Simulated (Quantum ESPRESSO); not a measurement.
# In2Se2, 2 layers, AA' stacking, stepped through biaxial strain, part 2 of 7

Wanted: a table for In2Se2, 2 layers, AA' stacking against biaxial strain, and what can be fitted to it.

Quantum ESPRESSO 7.5; plane-wave DFT, PBE, GBRV ultrasoft pseudopotentials.

So far. Step 2 (Relaxing cell and ions of the reference):  The last row is no step: it is a fresh SCF in the final cell with a new plane-wave basis, +2 meV from the row before.

**3. Relaxing the ions, -4 %**

Level of this step: plane-wave DFT, PBE-D3(BJ), GBRV ultrasoft pseudopotentials (Quantum ESPRESSO).

File m0.relax.in:

```
&control
  prefix = 'm0.relax'
  outdir = './out'
  pseudo_dir = './pseudo'
  nstep = 40
  forc_conv_thr = 0.0003
  calculation = 'relax'
  tstress = .true.
/
&system
  ibrav = 0
  nat = 8
  ntyp = 2
  ecutwfc = 50
  ecutrho = 250
  vdw_corr = 'grimme-d3'
  dftd3_version = 4
  occupations = 'smearing'
  smearing = 'fd'
  degauss = 0.002
/
&electrons
  conv_thr = 1e-09
  mixing_beta = 0.4
  electron_maxstep = 120
  mixing_mode = 'plain'
/
&ions
/
ATOMIC_SPECIES
  Se  78.9710  se_pbe_v1.uspp.F.UPF
  In  114.8180  in_pbe_v1.4.uspp.F.UPF
CELL_PARAMETERS angstrom
  3.86923104672000 0.00000000000000 0.00000000000000
  -1.93461552288000 3.35085237984000 0.00000000000000
  0.00000000000000 0.00000000000000 28.48581892800000
ATOMIC_POSITIONS crystal
  Se  0.333333333300 0.666666666700 0.257762340200
  In  0.000000000000 0.000000000000 0.303148213300
  In  0.000000000000 0.000000000000 0.401242904200
  Se  0.333333333300 0.666666666700 0.446501148800
  Se  0.000000000000 0.000000000000 0.553498851200
  In  0.333333333300 0.666666666700 0.598757095800
  In  0.333333333300 0.666666666700 0.696851786700
  Se  0.000000000000 0.000000000000 0.742237659800
K_POINTS automatic
  12 12 1 0 0 0
```

Command:

```sh
$ OMP_NUM_THREADS=1 mpirun -n 4 pw.x -nk 4 -in m0.relax.in > m0.relax.out
```

The log of the run:

```text
[banner, memory and clock lines left out]
Program PWSCF v.7.5 starts
[citation notice left out]

[...]
Message from routine setup:
[...]
bravais-lattice index     =            0
     lattice parameter (alat)  =       7.3118  a.u.
     unit-cell volume          =    2492.3284 (a.u.)^3
     number of atoms/cell      =            8
     number of atomic types    =            2
     number of electrons       =        76.00
     number of Kohn-Sham states=           46
     kinetic-energy cutoff     =      50.0000  Ry
     charge density cutoff     =     250.0000  Ry
     scf convergence threshold =      1.0E-09
     mixing beta               =       0.4000
     number of iterations used =            8  plain     mixing
     energy convergence thresh.=      1.0E-04
     force convergence thresh. =      3.0E-04
     Exchange-correlation=  SLA  PW   PBX  PBC
                           (   1   4   3   4   0   0   0)
     nstep                     =           40

[...]
PseudoPot. # 1 for Se read from file:
     ./pseudo/se_pbe_v1.uspp.F.UPF
     Pseudo is Ultrasoft + core correction, Zval =  6.0
     Generated by new atomic code, or converted to UPF format
     Using radial grid of  877 points,  6 beta functions with:
                l(1) =   0
                l(2) =   0
                l(3) =   1
                l(4) =   1
                l(5) =   2
                l(6) =   2
     Q(r) pseudized with  8 coefficients,  rinner =    1.300   1.300   1.300
                                                       1.300   1.300

     PseudoPot. # 2 for In read from file:
     ./pseudo/in_pbe_v1.4.uspp.F.UPF
     Pseudo is Ultrasoft + core correction, Zval = 13.0
     Generated by new atomic code, or converted to UPF format
     Using radial grid of  889 points,  6 beta functions with:
                l(1) =   0
                l(2) =   0
                l(3) =   1
                l(4) =   1
                l(5) =   2
                l(6) =   2
     Q(r) pseudized with  6 coefficients,  rinner =    1.400   1.400   1.400
                                                       1.400   1.400

     atomic species   valence    mass     pseudopotential
     Se                6.00    78.97100     Se( 1.00)
     In               13.00   114.81800     In( 1.00)

     12 Sym. Ops., with inversion, found ( 6 have fractional translation)

[...]
number of k points=    19  Fermi-Dirac smearing, width (Ry)=  0.0020
[...]
Dense  grid:   166519 G-vectors     FFT dimensions: (  45,  45, 288)

     Smooth grid:   119367 G-vectors     FFT dimensions: (  36,  36, 243)

     Initial potential from superposition of free atoms

     starting charge      69.9997, renormalised to      76.0000

     negative rho (up, down):  5.013E-04 0.000E+00
     Starting wfcs are   52 randomized atomic wfcs

     per-process dynamical memory:   188.1 Mb

     Self-consistent Calculation

     iteration #  1     ecut=    50.00 Ry     beta= 0.40
     Davidson diagonalization with overlap
     ethr =  1.00E-02,  avg # of iterations =  3.2

     negative rho (up, down):  4.271E-04 0.000E+00

     total energy              =    -707.02260330 Ry
     estimated scf accuracy    <       8.18477209 Ry

     iteration #  2     ecut=    50.00 Ry     beta= 0.40
[...]
negative rho (up, down):  4.723E-04 0.000E+00

[...]
total energy              =    -708.67478319 Ry
     estimated scf accuracy    <       0.26816790 Ry

     iteration #  3     ecut=    50.00 Ry     beta= 0.40
[...]
negative rho (up, down):  5.242E-04 0.000E+00

[...]
total energy              =    -708.72877366 Ry
     estimated scf accuracy    <       0.17893798 Ry

     iteration #  4     ecut=    50.00 Ry     beta= 0.40
[...]
negative rho (up, down):  5.535E-04 0.000E+00

[...]
total energy              =    -708.74692970 Ry
     estimated scf accuracy    <       0.05176645 Ry

     iteration #  5     ecut=    50.00 Ry     beta= 0.40
[...]
negative rho (up, down):  5.901E-04 0.000E+00

[...]
total energy              =    -708.75047827 Ry
     estimated scf accuracy    <       0.03062030 Ry

     iteration #  6     ecut=    50.00 Ry     beta= 0.40
[...]
negative rho (up, down):  5.997E-04 0.000E+00

[...]
total energy              =    -708.75313025 Ry
     estimated scf accuracy    <       0.00096849 Ry

[...]
iteration # 10     ecut=    50.00 Ry     beta= 0.40
[...]
negative rho (up, down):  6.130E-04 0.000E+00

[...]
total energy              =    -708.75332716 Ry
     estimated scf accuracy    <       0.00000038 Ry

     iteration # 11     ecut=    50.00 Ry     beta= 0.40
[...]
negative rho (up, down):  6.138E-04 0.000E+00

[...]
total energy              =    -708.75332729 Ry
     estimated scf accuracy    <       0.00000019 Ry

     iteration # 12     ecut=    50.00 Ry     beta= 0.40
[...]
negative rho (up, down):  6.142E-04 0.000E+00

[...]
total energy              =    -708.75332734 Ry
     estimated scf accuracy    <       0.00000002 Ry

     iteration # 13     ecut=    50.00 Ry     beta= 0.40
[...]
negative rho (up, down):  6.148E-04 0.000E+00

[...]
End of self-consistent calculation

          k = 0.0000 0.0000 0.0000 ( 14899 PWs)   bands (ev):

   -12.7466 -12.7462 -12.5717 -12.5717 -12.5715 -12.5715 -12.4946 -12.4946
   -12.4945 -12.4945 -12.4565 -12.4565 -12.4565 -12.4565 -12.3326 -12.3210
   -12.2763 -12.2763 -12.2762 -12.2762 -11.7610 -11.5906 -11.4894 -11.3874
    -4.4244  -4.2060  -2.2944  -1.7627   0.7166   0.8647   0.8647   1.0099
     1.0099   1.0413   1.0413   1.0893   1.0893   1.4828   3.0999   3.7704
     4.5711   4.5932   6.7728   6.7728   6.8523   6.8524

          k = 0.0000 0.0962 0.0000 ( 14873 PWs)   bands (ev):

   -12.7524 -12.7511 -12.6124 -12.6068 -12.5687 -12.5685 -12.5532 -12.5487
   -12.4881 -12.4880 -12.4603 -12.4601 -12.4529 -12.4529 -12.3316 -12.3263
   -12.2771 -12.2770 -12.2462 -12.2457 -11.6576 -11.4922 -11.3987 -11.3003
    -4.3660  -4.1605  -2.2678  -1.8007   0.3439   0.4791   0.5610   0.5769
     0.7577   0.9112   0.9468   0.9571   1.0047   1.5502   3.5316   4.0559
     4.9941   5.0074   6.3119   6.4070   6.6692   6.8582

[...]
the Fermi energy is     2.3736 ev

!    total energy              =    -708.75332735 Ry
     estimated scf accuracy    <          5.8E-10 Ry
     smearing contrib. (-TS)   =      -0.00000000 Ry
     internal energy E=F+TS    =    -708.75332735 Ry

     The total energy is F=E-TS. E is the sum of the following terms:
     one-electron contribution =   -2917.14980520 Ry
     hartree contribution      =    1495.99131922 Ry
     xc contribution           =    -270.30211739 Ry
     ewald contribution        =     982.86631074 Ry
     DFT-D3 Dispersion         =      -0.15903471 Ry

     convergence has been achieved in  13 iterations

     negative rho (up, down):  6.148E-04 0.000E+00

     Forces acting on atoms (cartesian axes, Ry/au):

     atom    1 type  1   force =     0.00000000    0.00000000   -0.02707491
     atom    2 type  2   force =    -0.00000000    0.00000000    0.02819723
     atom    3 type  2   force =     0.00000000    0.00000000   -0.02857025
     atom    4 type  1   force =     0.00000000    0.00000000    0.02612694
     atom    5 type  1   force =     0.00000000    0.00000000   -0.02612694
     atom    6 type  2   force =    -0.00000000   -0.00000000    0.02857025
     atom    7 type  2   force =     0.00000000    0.00000000   -0.02819723
     atom    8 type  1   force =     0.00000000    0.00000000    0.02707491

     Total force =     0.077808     Total SCF correction =     0.000130

     Computing stress (Cartesian axis) and pressure

     negative rho (up, down):  6.148E-04 0.000E+00
          total   stress  (Ry/bohr**3)                   (kbar)     P=       28.88
   0.00024343  -0.00000000   0.00000000           35.81       -0.00        0.00
  -0.00000000   0.00024343   0.00000000           -0.00       35.81        0.00
  -0.00000000  -0.00000000   0.00010212           -0.00       -0.00       15.02

     BFGS Geometry Optimization
     Energy error            =      6.1E-03 Ry
     Gradient error          =      2.9E-02 Ry/Bohr

     number of scf cycles    =   1
     number of bfgs steps    =   0

     energy             new  =    -708.7533273474 Ry

     new trust radius        =       0.0285702461 bohr
     new conv_thr            =       0.0000000010 Ry

ATOMIC_POSITIONS (crystal)
Se               0.3333333333        0.6666666667        0.2572593733
In              -0.0000000000        0.0000000000        0.3036720294
In               0.0000000000        0.0000000000        0.4007121586
Se               0.3333333333        0.6666666667        0.4469865055
Se               0.0000000000        0.0000000000        0.5530134945
In               0.3333333333        0.6666666667        0.5992878414
In               0.3333333333        0.6666666667        0.6963279706
Se               0.0000000000        0.0000000000        0.7427406267

[...]
NEW-OLD atomic charge density approx. for the potential

     negative rho (up, down):  6.234E-04 0.000E+00

     per-process dynamical memory:   213.5 Mb

[...]
!    total energy              =    -708.75808905 Ry
[...]
Total force =     0.044952     Total SCF correction =     0.000099
[...]
number of bfgs steps    =   1
[...]
energy             new  =    -708.7580890480 Ry
[...]
new trust radius        =       0.0314272707 bohr
[...]
!    total energy              =    -708.76037969 Ry
[...]
Total force =     0.017855     Total SCF correction =     0.000026
[...]
number of bfgs steps    =   2
[...]
energy             new  =    -708.7603796873 Ry
[...]
new trust radius        =       0.0215488547 bohr
[...]
!    total energy              =    -708.76086177 Ry
[...]
Total force =     0.014796     Total SCF correction =     0.000063
[...]
number of bfgs steps    =   3
[...]
energy             new  =    -708.7608617666 Ry
[...]
new trust radius        =       0.0190603695 bohr
[...]
!    total energy              =    -708.76119098 Ry
[...]
Total force =     0.014966     Total SCF correction =     0.000030
[...]
number of bfgs steps    =   4
[...]
energy             new  =    -708.7611909825 Ry
[...]
new trust radius        =       0.0209664064 bohr
[...]
!    total energy              =    -708.76223647 Ry
[...]
Total force =     0.007022     Total SCF correction =     0.000016
[...]
number of bfgs steps    =  14
[...]
energy             new  =    -708.7622364700 Ry
[...]
new trust radius        =       0.0339211958 bohr
[...]
Self-consistent Calculation

     iteration #  1     ecut=    50.00 Ry     beta= 0.40
     Davidson diagonalization with overlap
     ethr =  1.00E-06,  avg # of iterations = 11.2

     negative rho (up, down):  5.650E-04 0.000E+00

     total energy              =    -708.74185505 Ry
     estimated scf accuracy    <       0.03914361 Ry

[...]
iteration #  9     ecut=    50.00
```

Wall time 30 min (4 MPI ranks of Arm Neoverse V2, shared host); peak memory 1.4 GiB; 2 h of CPU time.

Relaxation path:

| step | energy less that of the first step (eV) | largest force (eV/Å) |
| --- | --- | --- |
| 1 | 0.0000 | 0.7346 |
| 2 | -0.0648 | 0.4681 |
| 3 | -0.0960 | 0.2426 |
| 4 | -0.1025 | 0.1642 |
| 5 | -0.1070 | 0.2003 |
| 6 | -0.1118 | 0.1826 |
| 7 | -0.1166 | 0.0944 |
| 8 | -0.1173 | 0.0415 |
| 9 | -0.1175 | 0.0316 |
| 10 | -0.1177 | 0.0496 |
| 11 | -0.1179 | 0.0610 |
| 12 | -0.1183 | 0.0717 |
| 13 | -0.1190 | 0.0815 |
| 14 | -0.1199 | 0.0896 |
| 15 | -0.1212 | 0.0941 |
| 16 | -0.1229 | 0.0915 |
| 17 | -0.1245 | 0.0753 |
| 18 | -0.1254 | 0.0406 |
| 19 | -0.1255 | 0.0223 |
| 20 | -0.1256 | 0.0043 |

The atoms that moved most (Å):

| atom | dx | dy | dz | length |
| --- | --- | --- | --- | --- |
| Se1 | 0.000 | 0.000 | -0.189 | 0.189 |
| Se8 | 0.000 | 0.000 | 0.189 | 0.189 |
| In6 | 0.000 | 0.000 | 0.111 | 0.111 |
| In3 | 0.000 | 0.000 | -0.111 | 0.111 |
| In2 | 0.000 | 0.000 | -0.101 | 0.101 |
| In7 | 0.000 | 0.000 | 0.101 | 0.101 |
| Se5 | 0.000 | 0.000 | 0.021 | 0.021 |
| Se4 | 0.000 | 0.000 | -0.021 | 0.021 |

Final coordinates:

```cif
data_structure
_symmetry_space_group_name_H-M 'P 1'
_symmetry_Int_Tables_number 1
_cell_length_a 3.8692
_cell_length_b 3.8692
_cell_length_c 28.4858
_cell_angle_alpha 90.000
_cell_angle_beta 90.000
_cell_angle_gamma 120.000
_cell_volume 369.32
loop_
_atom_site_label
_atom_site_type_symbol
_atom_site_fract_x
_atom_site_fract_y
_atom_site_fract_z
_atom_site_occupancy
Se1 Se 0.33333 0.66667 0.25113 1
In2 In 0.00000 0.00000 0.29962 1
In3 In 0.00000 0.00000 0.39733 1
Se4 Se 0.33333 0.66667 0.44575 1
Se5 Se 0.00000 0.00000 0.55425 1
In6 In 0.33333 0.66667 0.60267 1
In7 In 0.33333 0.66667 0.70038 1
Se8 Se 0.00000 0.00000 0.74887 1
```

The relaxation lowers the energy by 16 meV an atom.

Numbers from this step:

- free energy: -9643.2058 eV
- Fermi energy: 2.139 eV

[end of part 2 of 7]

[Logs are printed without paths, hosts, clocks, repeated set-up lines and the standing remarks that a program may print on its own settings, such as how far it seeks lower states.]

[Hosts, paths, dates, database ids (printed as entryN), source tags and the programs' standing remarks are cut or masked in the printed files.]

[Maps of the electrostatic potential energy from the unnamed code leave out the sawtooth potential of an applied field or a dipole correction, so their vacuum need not be flat; planar profiles and work functions include it.]
